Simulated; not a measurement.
## Residual resistivity of an alloy: W(100) with 4 layers of random W-Au, 2x2

Aim: the residual resistivity of a random alloy, from W(100) with 4 layers of random W-Au, 2x2 and longer regions.

Program: an electronic-structure code. Level of theory: plane-wave DFT, PBE, PAW files; ballistic transport by layer matching (Landauer), zero bias; PAW set soft_1. Results are calculated unless marked as measured.

This is a report of a sequence of runs, with most program output left out.

## Step 1: Set-up

The cell holds 56 atoms: 54 W and 2 Au. Cell: a = 6.330 Å, b = 6.330 Å, c = 22.154 Å, α = 90.0°, β = 90.0°, γ = 90.0°. It derives from W. Regions: lead, 40 atoms (40 W); scattering region, 16 atoms (14 W and 2 Au). The structure is stacked along c, and the current runs across the ab planes.

## Step 2: With 4 alloy layers

In 4 layers a share of 0.125 of the sites is given to Au at random. The layers about the cell's end stay perfect and serve as the lead. Energies from -0.05 to 0.05 eV in steps of 0.05 eV are too few for the program's thermal sum, so it prints no conductance; for a metal the transmission near the Fermi level serves, at a fraction of the cost.

Contents of input.yaml:

```yaml
crystal:
  lattice:
    - [6.3296, 0.0, 0.0]
    - [0.0, 6.3296, 0.0]
    - [0.0, 0.0, 22.1536]
  atoms:
    - { symbol: W, position: [0.0, 0.0, 0.0357142857] }
    - { symbol: W, position: [0.0, 0.5, 0.0357142857] }
    - { symbol: W, position: [0.5, 0.0, 0.0357142857] }
    - { symbol: W, position: [0.5, 0.5, 0.0357142857] }
    - { symbol: W, position: [0.25, 0.25, 0.1071428571] }
    - { symbol: W, position: [0.25, 0.75, 0.1071428571] }
    - { symbol: W, position: [0.75, 0.25, 0.1071428571] }
    - { symbol: W, position: [0.75, 0.75, 0.1071428571] }
[... 44 atom lines left out ...]
    - { symbol: W, position: [0.25, 0.25, 0.9642857143] }
    - { symbol: W, position: [0.25, 0.75, 0.9642857143] }
    - { symbol: W, position: [0.75, 0.25, 0.9642857143] }
    - { symbol: W, position: [0.75, 0.75, 0.9642857143] }
kpoints:
  mp_grid: { grid: [4, 4, 1] }
hamiltonian:
  xc: pbe
  pseudopotentials: { kind: paw, paw: { folder: soft_1 } }
scf:
  occupations: { method: fermi_dirac, width: 0.1 }
output:
  transmission: { leads: [[0, 4]], kmesh: [8, 8], e_range: [-0.05, 0.05], de: 0.05 }
  write_potential: true
  write_density: true
  volumetric_format: npy
```

On the command line:

```console
> dft run input.yaml --threads 4 --pin off --max-ram 15360MiB --backend cpu --events-out ev --progress --plain --runs-dir out
```

Wall time 3.4 min (4 threads of Intel Xeon Platinum 8488C (Sapphire Rapids), shared host); peak memory 7.7 GiB.

This step gave:

```yaml
free_energy: -587137.4509 eV
energy_at_zero_smearing: -587136.9186 eV
fermi_energy: 22.45 eV
cell_area: 40.06 Å²
transmission_per_spin_nearest_the_fermi_level: 2.757
open_channels_per_spin_nearest_the_fermi_level: 5.656
step_of_the_lead_s_potential: 12.2 meV
```

Per spin. Transmission, zone mean against energy, zero at the Fermi level:

| energy (eV) | transmission, zone mean |
| --- | --- |
| -0.0500 | 2.58 |
| 0.0000 | 2.76 |
| 0.0500 | 2.72 |

Per spin. Open channels, zone mean, lead against energy, zero at the Fermi level:

| energy (eV) | open channels, zone mean, lead |
| --- | --- |
| -0.0500 | 5.03 |
| 0.0000 | 5.66 |
| 0.0500 | 5.66 |

Transmission over k1 and k2. At 0.0000 eV from the Fermi level.

Ten even steps from '0' (0.00) to '9' (9.34):
```
10121210
01125211
12279722
11599951
12279722
01125211
10121210
01011101
```
Columns: k1 (b1) from -0.5 to 0.375; rows upwards: k2 (b2) from -0.5 to 0.375.

Open channels over k1 and k2. At 0.0000 eV from the Fermi level.

Ten even steps from '_' (0.0) to '@' (14.0):
```
..__::::++::::__
..::..++##++..::
::::++@@@@@@++::
++++##@@@@@@##++
::::++@@@@@@++::
..::..++##++..::
..__::::++::::__
__....::++::....
```
Columns: k1 (b1) from -0.5 to 0.375; rows upwards: k2 (b2) from -0.5 to 0.375.

Over the solved energies the transmission per spin lies between 2.58 and 2.76, out of 5.45 channels of the lead on average (up to 5.66).

## Step 3: With 8 alloy layers

In 8 layers a share of 0.125 of the sites is given to Au at random. A fresh draw is used; the growth of the resistance with length is what counts.

System of this step: W(100) with 8 layers of random W-Au, 2x2. The cell holds 72 atoms: 68 W and 4 Au. Its edges and angles: a = 6.330 Å, b = 6.330 Å, c = 28.483 Å, α = 90.0°, β = 90.0°, γ = 90.0°. It derives from W. Regions: lead, 40 atoms (40 W); scattering region, 32 atoms (28 W and 4 Au). The structure is stacked along c, and the current runs across the ab planes.

Contents of input.yaml:

```yaml
crystal:
  lattice:
    - [6.3296, 0.0, 0.0]
    - [0.0, 6.3296, 0.0]
    - [0.0, 0.0, 28.4832]
  atoms:
    - { symbol: W, position: [0.0, 0.0, 0.0277777778] }
    - { symbol: W, position: [0.0, 0.5, 0.0277777778] }
    - { symbol: W, position: [0.5, 0.0, 0.0277777778] }
    - { symbol: W, position: [0.5, 0.5, 0.0277777778] }
    - { symbol: W, position: [0.25, 0.25, 0.0833333333] }
    - { symbol: W, position: [0.25, 0.75, 0.0833333333] }
    - { symbol: W, position: [0.75, 0.25, 0.0833333333] }
    - { symbol: W, position: [0.75, 0.75, 0.0833333333] }
[... 60 atom lines left out ...]
    - { symbol: W, position: [0.25, 0.25, 0.9722222222] }
    - { symbol: W, position: [0.25, 0.75, 0.9722222222] }
    - { symbol: W, position: [0.75, 0.25, 0.9722222222] }
    - { symbol: W, position: [0.75, 0.75, 0.9722222222] }
kpoints:
  mp_grid: { grid: [4, 4, 1] }
hamiltonian:
  xc: pbe
  pseudopotentials: { kind: paw, paw: { folder: soft_1 } }
scf:
  occupations: { method: fermi_dirac, width: 0.1 }
output:
  transmission: { leads: [[0, 4]], kmesh: [8, 8], e_range: [-0.05, 0.05], de: 0.05 }
  write_potential: true
  write_density: true
  volumetric_format: npy
```

Run time: 12 min. Hardware: 4 threads; peak memory 8.2 GiB; 41 min of CPU time.

This step gave:

```yaml
free_energy: -758839.0165 eV
energy_at_zero_smearing: -758838.3524 eV
fermi_energy: 22.44 eV
transmission_per_spin_nearest_the_fermi_level: 1.874
open_channels_per_spin_nearest_the_fermi_level: 5.281
step_of_the_lead_s_potential: 23.5 meV
```

Per spin. Transmission, zone mean against energy, zero at the Fermi level:

| energy (eV) | transmission, zone mean |
| --- | --- |
| -0.0500 | 1.91 |
| 0.0000 | 1.87 |
| 0.0500 | 1.93 |

Over the solved energies the transmission per spin lies between 1.87 and 1.93, out of 5.24 channels of the lead on average (up to 5.78).

## Step 4: With 12 alloy layers

In 12 layers a share of 0.125 of the sites is given to Au at random. A fresh draw is used; the growth of the resistance with length is what counts.

System of this step: W(100) with 12 layers of random W-Au, 2x2. The cell holds 88 atoms: 82 W and 6 Au. Its edges and angles: a = 6.330 Å, b = 6.330 Å, c = 34.813 Å, α = 90.0°, β = 90.0°, γ = 90.0°. It derives from W. Regions: lead, 40 atoms (40 W); scattering region, 48 atoms (42 W and 6 Au). The structure is stacked along c, and the current runs across the ab planes.

Contents of input.yaml:

```yaml
crystal:
  lattice:
    - [6.3296, 0.0, 0.0]
    - [0.0, 6.3296, 0.0]
    - [0.0, 0.0, 34.8128]
  atoms:
    - { symbol: W, position: [0.0, 0.0, 0.0227272727] }
    - { symbol: W, position: [0.0, 0.5, 0.0227272727] }
    - { symbol: W, position: [0.5, 0.0, 0.0227272727] }
    - { symbol: W, position: [0.5, 0.5, 0.0227272727] }
    - { symbol: W, position: [0.25, 0.25, 0.0681818182] }
    - { symbol: W, position: [0.25, 0.75, 0.0681818182] }
    - { symbol: W, position: [0.75, 0.25, 0.0681818182] }
    - { symbol: W, position: [0.75, 0.75, 0.0681818182] }
[... 76 atom lines left out ...]
    - { symbol: W, position: [0.25, 0.25, 0.9772727273] }
    - { symbol: W, position: [0.25, 0.75, 0.9772727273] }
    - { symbol: W, position: [0.75, 0.25, 0.9772727273] }
    - { symbol: W, position: [0.75, 0.75, 0.9772727273] }
kpoints:
  mp_grid: { grid: [4, 4, 1] }
hamiltonian:
  xc: pbe
  pseudopotentials: { kind: paw, paw: { folder: soft_1 } }
scf:
  occupations: { method: fermi_dirac, width: 0.1 }
output:
  transmission: { leads: [[0, 4]], kmesh: [8, 8], e_range: [-0.05, 0.05], de: 0.05 }
  write_potential: true
  write_density: true
  volumetric_format: npy
```

It took 15 min on 4 threads; peak memory 8.7 GiB.

This step gave:

- free energy: -930542.1288 eV
- energy at zero smearing: -930541.3301 eV
- Fermi energy: 22.47 eV
- transmission per spin nearest the Fermi level: 1.889
- step of the lead's potential: 4 meV

Per spin. Transmission, zone mean against energy, zero at the Fermi level:

| energy (eV) | transmission, zone mean |
| --- | --- |
| -0.0500 | 1.87 |
| 0.0000 | 1.89 |
| 0.0500 | 1.94 |

Over the solved energies the transmission per spin lies between 1.87 and 1.94, out of 5.35 channels of the lead on average (up to 5.78).

## Step 5: Resistance against length

This step: plane-wave DFT, PBE, PAW files; ballistic transport by layer matching (Landauer), zero bias; residual resistivity from the slope of the area resistance, atoms on the host's lattice; PAW set soft_1.

This step gave:

| Item | Value |
| --- | --- |
| resistivity | 61.79 µΩ cm |
| intercept | 0.7063 fΩ m² |
| scatter about the fit | 0.1704 fΩ m² |

Resistance, by row:

| run | length (Å) | T | channels N | RA (fΩ m²) |
| --- | --- | --- | --- | --- |
| n4 | 6.33 | 2.685 | 5.448 | 0.9769 |
| n8 | 12.66 | 1.904 | 5.24 | 1.73 |
| n12 | 18.99 | 1.898 | 5.354 | 1.759 |

The area resistance by length of the alloy:

| length of the alloy (Å) | area resistance (fΩ m²) |
| --- | --- |
| 6.33 | 0.977 |
| 12.66 | 1.73 |
| 18.99 | 1.76 |

The area resistance goes from 0.98 to 1.8 fΩ m² between 6.3 and 19.0 Å, a slope of 62 µΩ cm.

By hand from the end points: (1.759 − 0.9769) fΩ m² / (18.99 − 6.33) Å = 62 µΩ cm, since 1 fΩ m² per Å is 1000 µΩ cm.

## Step 6: Results

| Quantity | Value |
| --- | --- |
| resistivity from the slope | 61.8 µΩ cm |
| area resistance over 6.33 Å | 0.977 fΩ m² |
| area resistance over 12.7 Å | 1.73 fΩ m² |
| area resistance over 19.0 Å | 1.76 fΩ m² |

**Reading.** The slope gives 62 µΩ cm. The points scatter by 0.17 fΩ m² about the line, with one random draw a length in a 2x2 cell, so the slope is a rough value. The lead's own channel count moves between the runs (5.45, 5.24 and 5.35), which shifts RA and the slope too. Read with a model of isotropic scattering on a spherical Fermi surface and the lead's 1.1×10¹⁵ S/m², this slope means a mean free path near 12 Å; over these lengths the model's slope is within 3 % of its bulk resistivity. The draw over the shortest length came out nearly ordered, with 32 symmetry operations, so that point is a poor sample of a random alloy. The atoms sit on the host's lattice, so scattering by size misfit is left out. Spin-orbit coupling is left out, which matters for Au and W.

[Logs are printed without paths, hosts, clocks, repeated set-up lines and the standing remarks that a program may print on its own settings, such as how far it seeks lower states.]

[Hosts, paths, dates, database ids (printed as entryN), source tags and the programs' standing remarks are cut or masked in the printed files.]
